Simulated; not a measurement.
**Band gap of GeSO (1T monolayer (Janus)) from density functionals to GW**

Aim: the gap of GeSO (1T monolayer (Janus)) at several levels of theory on one structure, with the time that each takes.

Program: an electronic-structure code. Level of theory: density functionals, hybrids and G0W0, plane waves, PAW. Results are calculated unless marked as measured.

### 1. The structure

The cell holds 3 atoms: 1 Ge, 1 O and 1 S. Its edges and angles: a = 3.124 Å, b = 3.124 Å, c = 27.900 Å, α = 90.0°, β = 90.0°, γ = 120.0°. Vacuum lies along c.

The structure was relaxed with LDA. The runs that relaxed it are not among those shown. The Coulomb interaction is cut off across the vacuum.

The logs state that the PAW files were generated under PBE.

### 2. LDA on the 9×9×1 mesh

Levels along a band path and on the mesh show where this functional puts the band edges.

This step: DFT, LDA, plane waves, PAW; PAW set soft_1.

The input, input.yaml:

```yaml
crystal:
  lattice:
    - [3.1242280959, 0.0, 0.0]
    - [-1.5621140479, 2.7056608982, 0.0]
    - [0.0, 0.0, 27.9]
  atoms:
    - { symbol: Ge, position: [0.0, 0.0, 0.5092491062] }
    - { symbol: O, position: [0.3333333333, 0.6666666667, 0.5417298871] }
    - { symbol: S, position: [0.6666666667, 0.3333333333, 0.4582701129] }
  periodic: [true, true, false]
kpoints:
  mp_grid: { grid: [9, 9, 1] }
  band_path:
    path:
      - [0, 0, 0]
      - [0.5, 0, 0]
      - [0.3333333333333, 0.3333333333333, 0]
      - [0, 0, 0]
    npoints: 10
hamiltonian:
  xc: lda
  pseudopotentials: { kind: paw, paw: { folder: soft_1 }, xc_functional: pbe }
scf:
  occupations: { method: fermi_dirac, width: 0.02 }
  n_extra_bands: 5
output:
  eigenvalues: true
  forces: true
  stress: true
  write_density: true
  write_potential: true
  elf: true
  volumetric_format: npy
```

Started as:

```bash
$ dft run input.yaml --threads 4 --pin off --max-ram 17510MiB --backend cpu --events-out ev --progress --plain --runs-dir out
```

Numbers of over 12 decimals in the logs are rounded to 6 here.

Log:

```text
scf.n_extra_bands = 5 over 13 filled bands (N_el = 26.0): the run solves 18 bands
Engine: dft, aarch64-unknown-linux-gnu
Pseudopotentials: kind: paw
Pseudopotential: Ge, paw, valence charge 14, recommended cutoff 420 eV (normal), soft_1/Ge.paw
Pseudopotential: O, paw, valence charge 6, recommended cutoff 420 eV (normal), soft_1/O.paw
Pseudopotential: S, paw, valence charge 6, recommended cutoff 420 eV (normal), soft_1/S.paw
Functional definition: SPW92
  exchange = slater_x
  correlation = pw_c
Crystal: 3 atoms, lattice volume = 235.842 Å³
Basis set: ecut = 420 eV, 4569 PW (Γ)
Bands: 18, of which v1, the nominal top of the filled ones, is band 13 counted from 1 (12 counted from 0)
Symmetry: 6 space group operations
Space group: P3m1 (ITA 156), of the structure as read, at distance tolerance 6.2e-5 Å
k-points: 12 of 81 (time reversal used)
Non-local potential: Ge, projectors of the file, l = 0: 2, l = 1: 2, l = 2: 3, l = 3: 1
Non-local potential: O, projectors of the file, l = 0: 2, l = 1: 2, l = 2: 1
Non-local potential: S, projectors of the file, l = 0: 2, l = 1: 2, l = 2: 1
PAW form: soft (Blöchl's): semilocal exchange-correlation on the pseudo side does not see the compensation charge
PAW frozen core: Ge, regenerated for the run's functional, and the local potential with it (the file was generated under x = pbe(κ = 0.804, μ = 0.219515), c = pbe(β = 0.066725))
PAW frozen core: O, regenerated for the run's functional, and the local potential with it (the file was generated under x = pbe(κ = 0.804, μ = 0.219515), c = pbe(β = 0.066725))
PAW frozen core: S, regenerated for the run's functional, and the local potential with it (the file was generated under x = pbe(κ = 0.804, μ = 0.219515), c = pbe(β = 0.066725))
PAW one-centre angular grid: Ge, 590 points (default); XC on 64 Gauss nodes
PAW one-centre angular grid: O, 110 points (default); XC on 64 Gauss nodes
PAW one-centre angular grid: S, 110 points (default); XC on 64 Gauss nodes
Initial density: superposition of atomic densities (neutral atoms: chi_scale 0, normalization atom)
Initial wavefunctions: pseudopotential atomic-orbital guess
Functional: x = slater, c = lda
SCF iter   1: F=—  HF=-5641.167676 eV  |F-HF|=—  |Δ(HF+E_count)|=         —  Δρ=4.60e-2  dr2=5.11e0  ethr=3.10e-3  ⟨swp⟩=15.8  Hψ=2223  notcnv=0
preconditioner: auto → none  [insulator: Δε(μ)=1.014 eV  Ē_g=19.723 eV  σ=0.020 eV  W_gap=1.00  n_scr=16 (ndim 8)  ℏωp=12.3 eV  f_vac=0.783  D(μ)=0.00/eV (n_scr^D=0)  ε∞_Penn≈1.4]
SCF iter   2: F=—  HF=-5641.366802 eV  |F-HF|=—  |Δ(HF+E_count)|=   1.99e-1  Δρ=5.37e-2  dr2=1.22e1  ethr=3.10e-3  ⟨swp⟩=6.0  Hψ=795  notcnv=0  defer=11  recentre
SCF iter   3: F=—  HF=-5640.269176 eV  |F-HF|=—  |Δ(HF+E_count)|=    1.10e0  Δρ=2.26e-2  dr2=3.03e0  ethr=3.10e-3  ⟨swp⟩=5.6  Hψ=677  notcnv=0  defer=12
SCF iter   4: F=—  HF=-5639.852443 eV  |F-HF|=—  |Δ(HF+E_count)|=   4.17e-1  Δρ=9.54e-3  dr2=9.28e-2  ethr=3.10e-3  ⟨swp⟩=4.2  Hψ=470  notcnv=0  defer=9
SCF iter   5: F=—  HF=-5639.841278 eV  |F-HF|=—  |Δ(HF+E_count)|=   1.12e-2  Δρ=3.71e-3  dr2=2.94e-2  ethr=3.57e-4  ⟨swp⟩=3.8  Hψ=584  notcnv=0  defer=11
SCF iter   6: F=—  HF=-5639.836247 eV  |F-HF|=—  |Δ(HF+E_count)|=   5.03e-3  Δρ=5.54e-4  dr2=4.67e-4  ethr=1.13e-4  ⟨swp⟩=3.9  Hψ=417  notcnv=0  defer=11
SCF iter   7: F=—  HF=-5639.836217 eV  |F-HF|=—  |Δ(HF+E_count)|=   2.96e-5  Δρ=1.38e-4  dr2=4.13e-5  ethr=1.80e-6  ⟨swp⟩=3.5  Hψ=495  notcnv=0  defer=11
SCF iter   8: F=—  HF=-5639.836219 eV  |F-HF|=—  |Δ(HF+E_count)|=   1.50e-6  Δρ=9.73e-5  dr2=2.22e-5  ethr=1.59e-7  ⟨swp⟩=2.8  Hψ=409  notcnv=0  defer=11
SCF iter   9: F=—  HF=-5639.836212 eV  |F-HF|=—  |Δ(HF+E_count)|=   6.42e-6  Δρ=2.32e-5  dr2=1.54e-6  ethr=8.53e-8  ⟨swp⟩=2.7  Hψ=412  notcnv=0  defer=11
SCF iter  10: F=-5639.836212 eV  HF=-5639.836212 eV  |F-HF|=3.06e-8  |Δ(HF+E_count)|=   4.60e-7  Δρ=4.63e-6  dr2=3.55e-8  ethr=3.85e-10  ⟨swp⟩=26.3  Hψ=2715  notcnv=0
SCF 1 converged in 10 iterations: F = -5639.836212 eV  dr2 = 3.55e-8
[...]
NSCF: frozen V_eff on 31 k-points
WARN: The output density's exchange-correlation potential varies sharply where the density is thin. Do not read a vacuum level from v_tot or v_xc, or from such a field of the output density. On a cell that repeats whose density bears no net charge and no dipole along the vacuum's axis use v_es (v_loc + v_h of the components); under efield.dipole_correction with no amplitude use v_es + v_field, which holds any externa [...]
SCF converged after 10 iterations
Free energy (F): -5639.836212 eV
Harris-Foulkes:  -5639.836212 eV  (|F-HF|=3.06e-8)
Internal energy: -5639.836212 eV  (E = F + TS)
E sigma→0 (E₀):  -5639.836212 eV
Entropy (-TS):   -0.000000 eV (-0.000 meV/atom)
Fermi energy:    -5.847239 eV
--- Per-component energies (eV) ---
  E_band       = -530.392695
  E_kinetic    = 368.489332
  E_local      = -45205.200720  (includes V_loc(G=0)·N_el)
  E_nonlocal   = 317.076665
  E_hartree    = 22294.386411
  E_xc         = -229.191280
  E_vxc        = -238.339221  (∫ρ·V_xc dr)
  E_paw        = -2669.542595  (= ΣΔE_a)
  E_vpaw       = -361.186931  (= ΣTr[D̂ρ^β])
  E_aug_tail   = 0.000781  (compensation charges beyond the density's cutoff)
  E_ewald      = 19481.986748
  E_core_change = 2.158446  (= ΣΔE_core)
  E_smearing   = -0.000000  (= −TS)
  E_closure    = -0.000000  (closes the sum)
  Σ components = -5639.836212   (vs F -5639.836212, Δ=0.00e0)
--- Forces (eV/Å), atoms counted from 1 ---
  atom   1  Ge     0.00000000     0.00000000     0.00005315
  atom   2  O     -0.00000000    -0.00000000    -0.00022175
  atom   3  S      0.00000000     0.00000000     0.00007343
  max |Σ_I F_I| component: 9.52e-5 eV/Å
--- 2D stress c σ (N/m, compression-positive) ---
        0.025282       0.000000       0.000000
        0.000000       0.025282       0.000000
        0.000000       0.000000       0.000000
  P = ½ c Tr σ = 0.0253 N/m
--- Band table (eV; the first three rows and the last of 12) ---
  k-point 0: bands = [... 9 lower, -9.7955, -8.5523, -6.0859, -6.0859, -5.6224, -1.0449 (-1.0453°), -0.7130, 0.0028, ... 1 higher]
  k-point 1: bands = [... 9 lower, -9.9732, -8.4146, -7.2624, -6.2831, -5.0075, -1.1474 (-1.1474°), -0.6330 (-0.6353°), 0.3030, ... 1 higher]
  k-point 2: bands = [... 9 lower, -10.3926, -9.1037, -8.2200, -6.6924, -4.1944, -1.9423, -0.0937 (-0.0943°), 0.9235, ... 1 higher]
  k-point 11: bands = [... 9 lower, -11.8598, -11.4340, -8.4844, -7.8347, -3.7753, -0.6154, 0.6896, 1.5596, ... 1 higher]
  ° read free of the cell's end (the report's vacuum.weakly_bound_levels)
```

Run time: 4 s. Hardware: 4 threads of Arm Neoverse V1, shared host; peak memory 0.46 GiB.

This step gave:

- filled bands: 13
- gap: 0.4636 eV
- valence top at: Γ
- conduction bottom at: Γ
- least direct gap: 0.4635 eV
- cell height: 27.9 Å
- thickness between outer atoms: 2.329 Å
- ionisation potential (top face): 6.488 eV
- electron affinity (top face): 6.025 eV

Over mesh and path the gap is 0.464 eV, direct, at k = Γ. The program's warnings for this run: xc potential rough in thin density.

### 3. LDA+SOC on the 9×9×1 mesh

This run has two-component orbitals with spin-orbit coupling.

This step: DFT, LDA with spin-orbit coupling, plane waves, PAW; PAW set soft_1.

input.yaml, as its differences from that of step 2:

```diff
@@ -21,6 +21,9 @@
   xc: lda
-  pseudopotentials: { kind: paw, paw: { folder: soft_1 }, xc_functional: pbe }
+  pseudopotentials: { kind: paw_fr, paw: { folder: soft_1 }, xc_functional: pbe }
 scf:
   occupations: { method: fermi_dirac, width: 0.02 }
-  n_extra_bands: 5
+  n_extra_bands: 10
+magnetization:
+  noncollinear: true
+  spin_orbit: true
 output:
```

Log:

```text
[...]
non-collinear run that drives no moment, with spin-orbit: no starting moment large enough to seed its density (crystal.atoms[].spin), no starting occupations that ask for one, no magnetisation constraint and no magnetic field, so the semilocal B_xc is pinned to zero
Crystal: 3 atoms, lattice volume = 235.842 Å³
Basis set: ecut = 420 eV, 4569 PW (Γ)
Bands: 36, of which v1, the nominal top of the filled ones, is band 26 counted from 1 (25 counted from 0)
Symmetry: 6 space group operations + 6 with time reversal
[...]
k-points: 12 of 81 (time reversal used)
Projection manifold: j_resolved (fully-relativistic pseudo-atomic orbitals)
[...]
atom   1  Ge     0.00000000     0.00000000     0.00302875
  atom   2  O     -0.00000000    -0.00000000    -0.00138293
  atom   3  S      0.00000000     0.00000000    -0.00160154
  max |Σ_I F_I| component: 4.43e-5 eV/Å
--- 2D stress c σ (N/m, compression-positive) ---
        0.019763       0.000000       0.000000
        0.000000       0.019763       0.000000
        0.000000       0.000000       0.000000
  P = ½ c Tr σ = 0.0198 N/m
--- Band table (eV; the first three rows and the last of 12) ---
  k-point 0: bands = [... 22 lower, -6.1376, -6.1376, -6.0417, -6.0417, -5.6177, -5.6177, -1.0531 (-1.0534°), -1.0531 (-1.0534°), ... 6 higher]
  k-point 1: bands = [... 22 lower, -7.2681, -7.2618, -6.2838, -6.2838, -5.0196, -4.9933, -1.2018 (-1.2018°), -1.1054 (-1.1054°), ... 6 higher]
  k-point 2: bands = [... 22 lower, -8.2216, -8.2181, -6.6936, -6.6930, -4.1980, -4.1894, -1.9940, -1.8969, ... 6 higher]
  k-point 11: bands = [... 22 lower, -8.4944, -8.4747, -7.8355, -7.8347, -3.7790, -3.7703, -0.6726, -0.5662, ... 6 higher]
  ° read free of the cell's end (the report's vacuum.weakly_bound_levels)
[key lines of the parts left out:]
SCF converged after 10 iterations
Magnetization: |M| = 0.0000 μB,  M = (+0.0000, +0.0000, +0.0000) μB
Free energy (F): -5639.931501 eV
Fermi energy:    -5.829635 eV
```

Elapsed: 23 s, on 4 threads; peak memory 1 GiB; 87 s of CPU time.

This step gave:

* filled bands: 26
* gap: 0.4240 eV
* valence top at: Γ
* conduction bottom at: Γ
* least direct gap: 0.4240 eV
* cell height: 27.9 Å
* thickness between outer atoms: 2.329 Å
* ionisation potential (top face): 6.445 eV
* electron affinity (top face): 6.021 eV

Over mesh and path the gap is 0.424 eV, direct, at k = Γ. LDA+SOC against LDA: 0.424 − 0.464 = −0.040 eV, with the same mesh, set of files (read in its fully relativistic form for the spin-orbit run) and cutoff, and both edges at the same k points. The program's warnings for this run: xc potential rough in thin density.

### 4. r2SCAN on the 9×9×1 mesh

r2SCAN is a meta-GGA: it depends on the kinetic-energy density as well as on the density and its gradient.

This step: DFT, r2SCAN, plane waves, PAW; PAW set soft_1.

The input, input.yaml:

```yaml
crystal:
  lattice:
    - [3.1242280959, 0.0, 0.0]
    - [-1.5621140479, 2.7056608982, 0.0]
    - [0.0, 0.0, 27.9]
  atoms:
    - { symbol: Ge, position: [0.0, 0.0, 0.5092491062] }
    - { symbol: O, position: [0.3333333333, 0.6666666667, 0.5417298871] }
    - { symbol: S, position: [0.6666666667, 0.3333333333, 0.4582701129] }
  periodic: [true, true, false]
kpoints:
  mp_grid: { grid: [9, 9, 1] }
  band_path:
    path: [[0.0, 0.0, 0.0], [0.5, 0.0, 0.0], [0.3333333333, 0.3333333333, 0.0]]
    npoints: 1
hamiltonian:
  xc: r2scan
  pseudopotentials: { kind: paw, paw: { folder: soft_1 } }
scf:
  occupations: { method: fixed }
  n_extra_bands: 5
output:
  eigenvalues: true
  forces: true
  stress: true
```

Log:

```text
[...]
Crystal: 3 atoms, lattice volume = 235.842 Å³
Basis set: ecut = 500 eV, 5957 PW (Γ), exchange–correlation on 96×96×864 points (64 copies of the dense FFT grid, shifted against one another)
Bands: 18, of which v1, the nominal top of the filled ones, is band 13 counted from 1 (12 counted from 0)
Symmetry: 6 space group operations
[...]
k-point 1: bands = [... 9 lower, -10.0913, -8.5288, -7.2469, -6.2850, -4.4968, -0.5186 (-0.5188°), -0.1121 (-0.1426°), 0.5835, ... 1 higher]
  k-point 2: bands = [... 9 lower, -10.5123, -9.1460, -8.3382, -6.7100, -3.6614, -1.3102 (-1.3102°), 0.5126 (0.5025°), 1.2257, ... 1 higher]
  k-point 11: bands = [... 9 lower, -12.0058, -11.5479, -8.6026, -7.9142, -3.2306, 0.0095, 1.5170, 2.3914, ... 1 higher]
  ° read free of the cell's end (the report's vacuum.weakly_bound_levels)
[key lines of the parts left out:]
SCF converged after 10 iterations
Free energy (F): -5776.573057 eV
Fermi energy:    -6.081863 eV
P = ½ c Tr σ = 2.0214 N/m
```

The job ended after 6.5 s (4 threads; peak memory 0.89 GiB).

This step gave:

```yaml
gap: 0.9750 eV
valence_top_at: Γ
conduction_bottom_at: Γ
least_direct_gap: 0.9750 eV
ionisation_potential_top_face: 6.411 eV
electron_affinity_top_face: 5.436 eV
```

Over mesh and listed points the gap is 0.975 eV, direct, at k = Γ. r2SCAN against LDA: 0.975 − 0.464 = +0.511 eV. The runs also differ in plane-wave cutoff (420 eV and 500 eV), so how much of this comes from the functional alone is not known.

### 5. HSE06 on the 6×6×1 mesh

HSE06 mixes in a quarter of exact exchange at short range.

This step: DFT, HSE06, plane waves, PAW; PAW set soft_1.

input.yaml, as its differences from that of step 4:

```diff
@@ -11,3 +11,3 @@
 kpoints:
-  mp_grid: { grid: [9, 9, 1] }
+  mp_grid: { grid: [6, 6, 1] }
   band_path:
@@ -16,3 +16,3 @@
 hamiltonian:
-  xc: r2scan
+  xc: hse06
   pseudopotentials: { kind: paw, paw: { folder: soft_1 } }
@@ -21,5 +21,8 @@
   n_extra_bands: 5
+  convergence: { dr2_threshold: 1.0e-10 }
 output:
   eigenvalues: true
-  forces: true
-  stress: true
+  write_density: true
+  write_potential: true
+  elf: true
+  volumetric_format: npy
```

Log:

```text
[...]
davidson cushion auto → on  (no smearing: the cushion is to keep the highest requested band from converging to the state above it; pin scf.eigensolver.cushion to override)
Crystal: 3 atoms, lattice volume = 235.842 Å³
Basis set: ecut = 420 eV, 4569 PW (Γ)
Bands: 18, of which v1, the nominal top of the filled ones, is band 13 counted from 1 (12 counted from 0)
Symmetry: 6 space group operations
[...]
k-points: 7 of 36 (time reversal used)
[...]
k-point 0: bands = [... 9 lower, -10.5734, -9.3909, -6.4321, -6.4321, -4.8790, -0.6259, 0.0412, 0.1671, ... 1 higher]
  k-point 1: bands = [... 9 lower, -10.9635, -9.1270, -8.6878, -6.8586, -3.7005, -0.7462, -0.0573, 0.7084, ... 1 higher]
  k-point 2: bands = [... 9 lower, -11.6595, -10.7195, -8.8463, -7.5071, -3.7719, -0.6901, 0.7782, 2.0021, ... 1 higher]
  k-point 6: bands = [... 9 lower, -12.8785, -12.2532, -9.3261, -8.3697, -2.8299, 0.3156, 1.9377, 2.6924, ... 1 higher]
  the weakly bound empty levels are not read free of the cell's end (exact_exchange)
[key lines of the parts left out:]
Free energy (F): -5764.784700 eV
Fermi energy:    -6.432053 eV
```

The job ended after 40 s (4 threads; peak memory 2.6 GiB; 2.5 min of CPU time).

This step gave:

* gap: 1.553 eV
* valence top at: Γ
* conduction bottom at: Γ
* least direct gap: 1.553 eV
* ionisation potential (top face): 6.782 eV
* electron affinity (top face): 5.229 eV
* exact-exchange fraction: 0.25

Over mesh and listed points the gap is 1.553 eV, direct, at k = Γ. HSE06 against LDA: 1.553 − 0.464 = +1.089 eV. The runs also differ in mesh (9×9×1 and 6×6×1), so how much of this comes from the functional alone is not known. The program's warnings for this run: xc potential rough in thin density.

### 6. PBE0 on the 6×6×1 mesh

PBE0 mixes in a quarter of exact exchange at all distances.

This step: DFT, PBE0, plane waves, PAW; PAW set soft_1.

input.yaml, as its differences from that of step 5:

```diff
@@ -16,3 +16,3 @@
 hamiltonian:
-  xc: hse06
+  xc: pbe0
   pseudopotentials: { kind: paw, paw: { folder: soft_1 } }
@@ -21,8 +21,3 @@
   n_extra_bands: 5
-  convergence: { dr2_threshold: 1.0e-10 }
 output:
   eigenvalues: true
-  write_density: true
-  write_potential: true
-  elf: true
-  volumetric_format: npy
```

Log:

```text
[...]
Crystal: 3 atoms, lattice volume = 235.842 Å³
Basis set: ecut = 420 eV, 4569 PW (Γ)
Bands: 18, of which v1, the nominal top of the filled ones, is band 13 counted from 1 (12 counted from 0)
Symmetry: 6 space group operations
[...]
k-points: 7 of 36 (time reversal used)
[...]
k-point 0: bands = [... 9 lower, -10.9609, -9.7964, -6.8037, -6.8037, -4.5421, -0.4396, 0.2786, 0.3699, ... 1 higher]
  k-point 1: bands = [... 9 lower, -11.3562, -9.5288, -9.0821, -7.2320, -3.3452, -0.3993, 0.1486, 0.8434, ... 1 higher]
  k-point 2: bands = [... 9 lower, -12.0574, -11.1307, -9.2442, -7.8859, -3.4179, -0.3288, 1.1183, 2.1536, ... 1 higher]
  k-point 6: bands = [... 9 lower, -13.3029, -12.6689, -9.7309, -8.7580, -2.4583, 0.6860, 2.3202, 3.0756, ... 1 higher]
  the weakly bound empty levels are not read free of the cell's end (exact_exchange)
[key lines of the parts left out:]
Free energy (F): -5765.060851 eV
Fermi energy:    -6.803717 eV
```

The job ended after 38 s (4 threads; peak memory 2.7 GiB; 2.4 min of CPU time).

Numbers from this step:

```
gap                             : 2.262 eV
valence top at                  : Γ
conduction bottom at            : Γ
least direct gap                : 2.262 eV
ionisation potential (top face) : 7.158 eV
electron affinity (top face)    : 4.896 eV
exact-exchange fraction         : 0.25
```

Over mesh and listed points the gap is 2.262 eV, direct, at k = Γ. PBE0 against HSE06: 2.262 − 1.553 = +0.709 eV, with the same mesh, files and cutoff, and both edges at the same k points.

(Continued in part 2 of 2.)

[Paths, hosts, dates, memory and timing lines, banners, echoed tables and standing remarks are left out of the program output.]

[Logs are printed without paths, hosts, clocks, repeated set-up lines and the standing remarks that a program may print on its own settings, such as how far it seeks lower states.]

[Runs of the session that timed out or met a known fault of the program may be left out.]

[Cells called generated may have been cut or substituted from an entry of the Crystallography Open Database or the Materials Project.]

[Hosts, paths, dates, database ids (printed as entryN), source tags and the programs' standing remarks are cut or masked in the printed files.]
